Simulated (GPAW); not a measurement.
Records of electronic-structure calculations.

```
! title: STM contrast on a 8-layer slab of Ag(100)
! method: GPAW, PAW setups; slab in vacuum (and 1 further level or step)
! program: GPAW 26.7.0
! settings of one run: mode pw, cutoff 400 eV, PBE, k mesh (11, 11), fermi-dirac smearing, smearing width 0.1 eV, nbands 160, dipole on, probe 5.8 Å, height 4 Å, STM (-1, 1) V
! cost: 2 runs, 52 min in all on 1 thread of Intel Xeon 6975P-C (Granite Rapids), shared host (the runs of this entry)
! notes: The images are of Tersoff-Hamann type: an s-wave tip, no tip-sample forces, heights closer than in a microscope. The in-plane lattice was kept as typed, which isn’t the functional’s own and leaves some strain; spin-orbit coupling and temperature are left out.
! work function, both faces: 4.32 eV
! dipole along the normal: -1.0e-4 e Å
! corrugation at -1 V: 0.0224 Å
! corrugation at 1 V: 0.0185 Å
CELL_PARAMETERS angstrom
2.89207 0.00000 0.00000
0.00000 2.89207 0.00000
0.00000 0.00000 30.31500
ATOMIC_POSITIONS crystal
Ag 0.50000 0.50000 0.26390
Ag 0.00000 0.00000 0.33135
Ag 0.50000 0.50000 0.39881
Ag 0.00000 0.00000 0.46627
Ag 0.50000 0.50000 0.53650
Ag 0.00000 0.00000 0.60658
Ag 0.50000 0.50000 0.67683
Ag 0.00000 0.00000 0.74548
```

[Logs are printed without paths, hosts, clocks, repeated set-up lines and the standing remarks that a program may print on its own settings, such as how far it seeks lower states.]

[Hosts, paths, dates, database ids (printed as entryN), source tags and the programs' standing remarks are cut or masked in the printed files.]
